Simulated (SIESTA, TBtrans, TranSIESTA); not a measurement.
**Green-function transport: two K(110) faces with their outer planes 3.2 Å apart**

How does two K(110) faces with their outer planes 3.2 Å apart carry current as the voltage rises? The current runs along the third cell vector; the first and last atoms are layers of the leads.

Method: PBE, numerical atomic orbitals (DZP), PseudoDojo norm-conserving files converted to PSML; Green functions with half-infinite leads, in the first sound run; inputs show where later runs differ, in SIESTA 5.4.2, TranSIESTA 5.4.2 and TBtrans 5.4.2.

## (1) Set-up

The cell holds 8 atoms: 8 K. Its edges and angles: a = 5.280 Å, b = 4.573 Å, c = 29.335 Å, α = 90.0°, β = 90.0°, γ = 54.7°. Regions: left electrode layer, 2 atoms (2 K); scattering region, 4 atoms (4 K); right electrode layer, 2 atoms (2 K). The structure's axis is c.

Coordinates:

```xyz
8
Lattice="5.2800 0.0000 0.0000 2.6400 3.7335 0.0000 0.0000 0.0000 29.3347" Properties=species:S:1:pos:R:3 pbc="T T T"
K     0.0000    0.0000    1.8668
K     2.6400    0.0000    5.6003
K     0.0000    0.0000    9.3338
K     2.6400    0.0000   13.0673
K     0.0000    0.0000   16.2673
K     2.6400    0.0000   20.0009
K     0.0000    0.0000   23.7344
K     2.6400    0.0000   27.4679
```

## (2) The electrode

First the electrode alone: a periodic run of one principal layer, saved for the self-energies. Its Fermi level is the reference for all that follows.

ELEC.fdf

```
SystemLabel ELEC
NumberOfAtoms 2
NumberOfSpecies 1
%block ChemicalSpeciesLabel
  1 19 K
%endblock ChemicalSpeciesLabel
LatticeConstant 1.0 Ang
%block LatticeVectors
  5.280000 0.000000 0.000000
  2.640000 3.733524 0.000000
  0.000000 0.000000 7.467048
%endblock LatticeVectors
AtomicCoordinatesFormat Ang
%block AtomicCoordinatesAndAtomicSpecies
  0.000000 0.000000 1.866762 1
  2.640000 0.000000 5.600286 1
%endblock AtomicCoordinatesAndAtomicSpecies
XC.Functional GGA
XC.Authors PBE
PAO.BasisSize DZP
PAO.EnergyShift 0.01 Ry
PAO.SplitNorm 0.15
Mesh.Cutoff 300 Ry
ElectronicTemperature 300 K
Spin non-polarized
MaxSCFIterations 200
SCF.MustConverge true
SCF.DM.Tolerance 0.0001
SCF.H.Tolerance 0.001 eV
SCF.Mixer.Method Pulay
SCF.Mixer.Weight 0.05
SCF.Mixer.History 10
WriteMullikenPop 1
%block kgrid.MonkhorstPack
  6 0 0 0.0
  0 6 0 0.0
  0 0 14 0.0
%endblock kgrid.MonkhorstPack
Diag.ParallelOverK true
TS.HS.Save true
TS.DE.Save true
```

Command:

```sh
OMP_NUM_THREADS=1 mpirun -n 4 siesta ELEC.fdf > main.lead.out
```

Output:

```text
[set-up: chosen lines alone; mixer, timer, moment and ruler lines and repeats of a warning are left out throughout]
                           *  WELCOME TO SIESTA  *
reinit: Reading from file ELEC.fdf
reinit: System Label: ELEC
Semicore shell(s) with  8 electrons included in the valence for K
%block PAO.Basis                 # Define Basis set
# WARNING: This information might be incomplete!
K                     4                    # Species label, number of l-shells
 n=3   0   1                         # n, l, Nzeta
   3.476
   1.000
 n=4   0   2                         # n, l, Nzeta
  10.012      7.726
   1.000      1.000
 n=3   1   1                         # n, l, Nzeta
   4.065
   1.000
 n=4   1   1                         # n, l, Nzeta
  10.012
   1.000
%endblock PAO.Basis
siesta: System type = bulk
initatomlists: Number of atoms, orbitals, and projectors:      2    18    36
redata: Spin configuration                          = none
redata: Mesh Cutoff                                 =   300.0000 Ry
redata: Max. number of SCF Iter                     =      200
Total number of electrons:    18.000000
siesta: k-grid: Number of k-points = 276
Attempting to read DM from file... Failed...
InitMesh: MESH = 50 x 48 x 90 = 216000
InitMesh: Mesh cutoff (required, used) =   300.000   352.728 Ry
[...]
iscf     Eharris(eV)        E_KS(eV)     FreeEng(eV)     dDmax    Ef(eV) dHmax(eV)
   scf:    1    -1634.865671    -1634.209122    -1634.213459  0.576737 -2.565069  1.983977
   scf:    2    -1634.231904    -1634.220556    -1634.224893  0.005180 -2.571322  1.856459
   scf:    3    -1634.358749    -1634.297238    -1634.301584  0.070825 -2.658761  0.033460
   scf:    4    -1634.292219    -1634.294991    -1634.299339  0.013573 -2.678900  0.333839
   scf:    5    -1634.299092    -1634.297261    -1634.301607  0.012261 -2.665897  0.000649
mix: Pulay -- inversion failed, > SVD [rank/size] 2 / 4
   scf:    6    -1634.297261    -1634.297261    -1634.301607  0.000024 -2.665876  0.000014
SCF Convergence by DM+H criterion
max |DM_out - DM_in|         :     0.0000235481
max |H_out - H_in|      (eV) :     0.0000139588
SCF cycle converged after 6 iterations
[...]
siesta: E_KS(eV) =            -1634.2973
[...]
Max    0.000000    constrained
[...]
siesta: Final energy (eV):
siesta:  Band Struct. =    -367.340551
siesta:       Kinetic =     556.400221
siesta:       Hartree =     518.160290
siesta:         Edftu =       0.000000
siesta:       Eso     =       0.000000
siesta:    Ext. field =       0.000000
siesta:         Exch. =    -321.584234
siesta:         Corr. =     -23.847052
siesta:     Bulk bias =       0.000000
siesta:   Exch.-corr. =    -345.431286
siesta:  Ion-electron =   -1641.889689
siesta:       Ion-ion =    -721.536796
siesta:       Ekinion =       0.000000
siesta: D3 dispersion =       0.000000
siesta:         Total =   -1634.297261
siesta:         Fermi =      -2.665876
[...]
WARNING: BASIS_ENTHALPY and BASIS_HARRIS_ENTHALPY files are deprecated. They will be removed in future releases.
[...]
Mulliken Atomic Populations:
Atom #   charge [q] valence [e]  Species
     1     0.000000    9.000000  K
     2    -0.000000    9.000000  K
--------------------
 Total    -0.000000
[...]
Job completed
Job completed
```

It took 2.8 s on 4 MPI ranks of Arm Neoverse V1, shared host; peak memory 0.75 GiB.

This step gave:

* free energy: -1634.3016 eV
* Fermi energy: -2.666 eV
* orbitals: 18
* largest coupling past the next principal layer: 0 eV

SIESTA lists orbital radii in bohr. The longest on the lead's atoms, 10.01 bohr, is 5.30 Å, so two such orbitals overlap up to 10.60 Å; the nearest atoms of layers two apart are 11.51 Å apart. The projectors of the pseudopotentials let the Hamiltonian reach a little farther than the overlap.

A principal layer may touch only the next one. The stored Hamiltonian has no element past the next layer.

## (3) The junction at zero bias

This step: PBE, numerical atomic orbitals (DZP), PseudoDojo norm-conserving files converted to PSML; open system by non-equilibrium Green functions (TranSIESTA 5.4.2).

The scattering region is made self-consistent with the leads attached; the density comes from a contour in the complex plane, and the charge is free to flow in or out.

DEV.fdf

```
SystemLabel DEV
NumberOfAtoms 8
NumberOfSpecies 1
%block ChemicalSpeciesLabel
  1 19 K
%endblock ChemicalSpeciesLabel
LatticeConstant 1.0 Ang
%block LatticeVectors
  5.280000 0.000000 0.000000
  2.640000 3.733524 0.000000
  0.000000 0.000000 29.334667
%endblock LatticeVectors
AtomicCoordinatesFormat Ang
%block AtomicCoordinatesAndAtomicSpecies
  0.000000 0.000000 1.866762 1
  2.640000 0.000000 5.600286 1
  0.000000 0.000000 9.333810 1
  2.640000 0.000000 13.067333 1
  0.000000 0.000000 16.267333 1
  2.640000 0.000000 20.000857 1
  0.000000 0.000000 23.734381 1
  2.640000 0.000000 27.467905 1
%endblock AtomicCoordinatesAndAtomicSpecies
XC.Functional GGA
XC.Authors PBE
PAO.BasisSize DZP
PAO.EnergyShift 0.01 Ry
PAO.SplitNorm 0.15
Mesh.Cutoff 300 Ry
ElectronicTemperature 300 K
Spin non-polarized
MaxSCFIterations 200
SCF.MustConverge true
SCF.DM.Tolerance 0.002
SCF.H.Tolerance 0.03 eV
TS.SCF.DM.Tolerance 0.0001
TS.SCF.H.Tolerance 2.205e-04 Ry
SCF.Mixer.Method Pulay
SCF.Mixer.Weight 0.05
SCF.Mixer.History 10
WriteMullikenPop 1
%block kgrid.MonkhorstPack
  6 0 0 0.0
  0 6 0 0.0
  0 0 2 0.0
%endblock kgrid.MonkhorstPack
%block TS.Elecs
  Left
  Right
%endblock TS.Elecs
%block TS.Elec.Left
  HS ELEC.TSHS
  DM-init bulk
  chemical-potential Left
  semi-inf-direction -A3
  electrode-position 1
  bulk true
  Eta 0.0001 eV
  Out-of-core true
  tbt.Out-of-core false
%endblock TS.Elec.Left
%block TS.Elec.Right
  HS ELEC.TSHS
  DM-init bulk
  chemical-potential Right
  semi-inf-direction +A3
  electrode-position end -1
  bulk true
  Eta 0.0001 eV
  Out-of-core true
  tbt.Out-of-core false
%endblock TS.Elec.Right
%block TS.ChemPots
  Left
  Right
%endblock TS.ChemPots
%block TS.ChemPot.Left
  mu V/2
  contour.eq
    begin
      C-Left
      T-Left
    end
%endblock TS.ChemPot.Left
%block TS.Contour.C-Left
  part circle
  from -60.0 eV + V/2 to -10 kT + V/2
  points 40
  method g-legendre
%endblock TS.Contour.C-Left
%block TS.Contour.T-Left
  part tail
  from prev to inf
  points 10
  method g-fermi
%endblock TS.Contour.T-Left
%block TS.ChemPot.Right
  mu -V/2
  contour.eq
    begin
      C-Right
      T-Right
    end
%endblock TS.ChemPot.Right
%block TS.Contour.C-Right
  part circle
  from -60.0 eV - V/2 to -10 kT - V/2
  points 40
  method g-legendre
%endblock TS.Contour.C-Right
%block TS.Contour.T-Right
  part tail
  from prev to inf
  points 10
  method g-fermi
%endblock TS.Contour.T-Right
TS.Elecs.Neglect.Principal true
TS.Contours.Eq.Pole 2.5 eV
%block TS.Contours.nEq
  neq
%endblock TS.Contours.nEq
%block TS.Contour.nEq.neq
  part line
  from -|V|/2 - 5 kT to |V|/2 + 5 kT
  delta 0.02 eV
  method mid-rule
%endblock TS.Contour.nEq.neq
Diag.ParallelOverK true
SaveElectrostaticPotential true
DM.UseSaveDM true
SolutionMethod transiesta
TS.Voltage 0 eV
TS.SCF.dQ.Converge false
TS.Contours.nEq.Eta 0.005 eV
```

Command:

```sh
OMP_NUM_THREADS=1 mpirun -n 4 siesta DEV.fdf > main.scf0.out
```

Output:

```text
[set-up: chosen lines alone; mixer, timer, moment and ruler lines and repeats of a warning are left out throughout]
                           *  WELCOME TO SIESTA  *
reinit: Reading from file DEV.fdf
reinit: System Label: DEV
Semicore shell(s) with  8 electrons included in the valence for K
# WARNING: This information might be incomplete!
siesta: System type = bulk
initatomlists: Number of atoms, orbitals, and projectors:      8    72   144
redata: Spin configuration                          = none
redata: Mesh Cutoff                                 =   300.0000 Ry
redata: Max. number of SCF Iter                     =      200
Total number of electrons:    72.000000
siesta: k-grid: Number of k-points = 46
Electrode: Left has very few k-points in the semi-infinite direction, at least 20 is recommended.
ts: Voltage                                         =    0.0000 Volts
ts: Electronic temperature                          =  300.000000 K
ts: Solution method                                 =    BTD
ts:           >> Electrodes <<
ts: >> Left
ts:   Semi-infinite direction for electrode         = negative wrt. E3
ts:   Chemical shift                                =    0.000000 eV
ts:   Electronic temperature                        =  300.000000 K
ts:   Bulk H, S in electrode region                 =    T
ts: >> Right
ts:   Semi-infinite direction for electrode         = positive wrt. E3
ts:   Chemical shift                                =    0.000000 eV
ts:   Electronic temperature                        =  300.000000 K
ts:   Bulk H, S in electrode region                 =    T
ts:            >> Residual contour <<
ts:    Number of poles                              =   16
ts:          >> Equilibrium contour <<
 Left principal cell is perfect!
 Right principal cell is perfect!
Attempting to read DM, EDM from TSDE file... Failed...
Attempting to read DM from file... Failed...
transiesta: Initialization run using siesta
InitMesh: MESH = 50 x 48 x 324 = 777600
InitMesh: Mesh cutoff (required, used) =   300.000   337.155 Ry
[...]
iscf     Eharris(eV)        E_KS(eV)     FreeEng(eV)     dDmax    Ef(eV) dHmax(eV)
   scf:    1    -6538.661567    -6536.719185    -6536.732454  0.586692 -2.571120  2.277565
   scf:    2    -6535.688965    -6536.529436    -6536.544090  0.041428 -2.526690  7.726667
   scf:    3    -6536.953916    -6536.810680    -6536.825282  0.018821 -2.561291  3.835922
   scf:    4    -6537.328574    -6537.084093    -6537.098590  0.046971 -2.727065  1.844505
   scf:    5    -6537.169855    -6537.140160    -6537.154329  0.029528 -2.837558  0.331663
   scf:    6    -6537.134713    -6537.139888    -6537.154253  0.003848 -2.831648  0.392256
   scf:    7    -6537.117259    -6537.134963    -6537.148974  0.006836 -2.826406  0.715235
   scf:    8    -6537.139000    -6537.137103    -6537.151140  0.003933 -2.843925  0.673624
   scf:    9    -6537.140646    -6537.138997    -6537.153085  0.001334 -2.847228  0.526261
   scf:   10    -6537.142039    -6537.141619    -6537.155852  0.002629 -2.842224  0.068793
   scf:   11    -6537.141464    -6537.141579    -6537.155829  0.001596 -2.836865  0.047817
   scf:   12    -6537.141533    -6537.141597    -6537.155831  0.002058 -2.844890  0.074760
   scf:   13    -6537.141693    -6537.141654    -6537.155894  0.000913 -2.841798  0.025258
SCF Convergence by DM+H criterion
max |DM_out - DM_in|         :     0.0009133370
max |H_out - H_in|      (eV) :     0.0252577772
SCF cycle converged after 13 iterations
[...]
*  WELCOME TO TRANSIESTA  *
[...]
transiesta: Initializing bulk DM in electrodes.
[...]
transiesta: Charge distribution, target =     72.00000
Total charge                  [Q]  :     72.00216
Device                        [D]  :     35.81211
Left                          [E1] :    17.80221
Left                 / device [C1] :     0.19392
Right                         [E2] :    17.80221
Right                / device [C2] :     0.19392
Other                         [O]  :      0.19779
Excess charge                [dQ]  :  2.15621E-03
ts-q:         D        E1        C1        E2        C2         dQ
ts-q:    35.726    17.802     0.183    17.802     0.183 -0.106E+00
[...]
iscf     Eharris(eV)        E_KS(eV)     FreeEng(eV)     dDmax    Ef(eV) dHmax(eV)
ts-scf:    1    -8103.449955    -8103.950338    -8103.950338  0.012490 -2.841798  1.513578
ts-q:    35.984    17.802     0.215    17.802     0.215  0.216E+00
ts-scf:    2    -8105.515559    -8105.035916    -8105.035916  0.036215 -2.841798  2.850339
ts-q:    35.824    17.802     0.194    17.802     0.194  0.149E-01
ts-scf:    3    -8103.661086    -8104.385778    -8104.385778  0.023626 -2.841798  0.211595
ts-q:    35.812    17.802     0.193    17.802     0.193  0.701E-03
ts-scf:    4    -8104.285036    -8104.336739    -8104.336739  0.001631 -2.841798  0.007706
ts-q:    35.807    17.802     0.192    17.802     0.192 -0.639E-02
ts-scf:    5    -8104.277636    -8104.307977    -8104.307977  0.000867 -2.841798  0.090525
ts-q:    35.811    17.802     0.192    17.802     0.192 -0.252E-02
ts-scf:    6    -8104.334755    -8104.321029    -8104.321029  0.000451 -2.841798  0.033547
ts-q:    35.836    17.802     0.195    17.802     0.195  0.282E-01
ts-scf:    7    -8104.521841    -8104.423126    -8104.423126  0.003582 -2.841798  0.418605
ts-q:    35.813    17.802     0.193    17.802     0.193  0.615E-03
ts-scf:    8    -8104.236807    -8104.332884    -8104.332884  0.003167 -2.841798  0.014617
ts-q:    35.812    17.802     0.193    17.802     0.193  0.814E-05
ts-scf:    9    -8104.329483    -8104.331234    -8104.331234  0.000133 -2.841798  0.001459
ts-q:    35.813    17.802     0.193    17.802     0.193 -0.968E-04
ts-scf:   10    -8104.329640    -8104.330446    -8104.330446  0.000052 -2.841798  0.004021
ts-q:    35.813    17.802     0.193    17.802     0.193  0.797E-03
ts-scf:   11    -8104.336789    -8104.333548    -8104.333548  0.000108 -2.841798  0.017082
mix: Pulay -- inversion failed, > SVD [rank/size] 5 / 9
ts-q:    35.812    17.802     0.193    17.802     0.193 -0.423E-04
ts-scf:   12    -8104.327834    -8104.330761    -8104.330761  0.000122 -2.841798  0.002798
ts-q:    35.812    17.802     0.193    17.802     0.193 -0.225E-03
ts-scf:   13    -8104.329517    -8104.330154    -8104.330154  0.000023 -2.841798  0.000045
SCF Convergence by DM+H criterion
max |DM_out - DM_in|         :     0.0000229767
max |H_out - H_in|      (eV) :     0.0000449612
     Q(TS) - Q(dev)          :    -0.0002253400
SCF cycle converged after 13 iterations
[...]
siesta: E_KS(eV) =            -6537.1192
[...]
Max    0.194071    constrained
[...]
Max    0.194071    constrained
[...]
transiesta: Charge distribution, target =     72.00000
Total charge                  [Q]  :     71.99977
Device                        [D]  :     35.81234
Left                          [E1] :    17.80221
Left                 / device [C1] :     0.19261
Right                         [E2] :    17.80221
Right                / device [C2] :     0.19261
Other                         [O]  :      0.19779
Excess charge                [dQ]  : -2.25340E-04
[...]
siesta: Final energy (eV):
siesta:  Band Struct. =   -1481.327334
siesta:       Kinetic =    2226.203721
siesta:       Hartree =    2065.239444
siesta:         Edftu =       0.000000
siesta:       Eso     =       0.000000
siesta:    Ext. field =       0.000000
siesta:         Exch. =   -1286.577614
siesta:         Corr. =     -95.428112
siesta:     Bulk bias =       0.000000
siesta:   Exch.-corr. =   -1382.005726
siesta:  Ion-electron =   -6564.955027
siesta:       Ion-ion =   -2881.601613
siesta:       Ekinion =       0.000000
siesta: D3 dispersion =       0.000000
siesta:         Total =   -6537.119201
ts:         E-dN  =       0.000000
ts:     Band Stru =    -739.656298
ts:       Kinetic =    1113.594375
ts:      Ion-elec =   -7019.556634
ts:         Total =   -8104.330154
siesta:         Fermi =      -2.841798
siesta: Atomic forces (eV/Ang):
siesta:      1   -0.000000   -0.000000    0.000026
siesta:      2    0.000000   -0.000000   -0.005431
siesta:      3   -0.000000    0.000000    0.008658
siesta:      4   -0.000000   -0.000000   -0.194071
siesta:      5   -0.000000   -0.000000    0.194071
siesta:      6   -0.000000    0.000000   -0.008658
siesta:      7    0.000000   -0.000000    0.005431
siesta:      8   -0.000000    0.000000   -0.000026
siesta: ----------------------------------------
siesta:    Tot   -0.000000    0.000000    0.000000
[...]
WARNING: BASIS_ENTHALPY and BASIS_HARRIS_ENTHALPY files are deprecated. They will be removed in future releases.
[...]
Mulliken Atomic Populations:
Atom #   charge [q] valence [e]  Species
     1    -0.000013    9.000013  K
     2     0.002603    8.997397  K
     3    -0.001339    9.001339  K
     4    -0.001138    9.001138  K
     5    -0.001138    9.001138  K
     6    -0.001339    9.001339  K
     7     0.002603    8.997397  K
     8    -0.000013    9.000013  K
--------------------
 Total     0.000225
[...]
Job completed
Job completed
```

It took 19 s on 4 MPI ranks; peak memory 0.93 GiB.

This step gave:

* orbitals: 72
* excess charge of the open region: -2.25e-4 e

The open region is not held to a fixed charge; it ends 2.2e-4 electron under neutrality, which is small.

(Continued in part 2 of 4.)

[Logs are printed without paths, hosts, clocks, repeated set-up lines and the standing remarks that a program may print on its own settings, such as how far it seeks lower states.]

[Hosts, paths, dates, database ids (printed as entryN), source tags and the programs' standing remarks are cut or masked in the printed files.]

[The hand estimate by Mott's formula is printed only where it lies within 25 % of the full integral.]
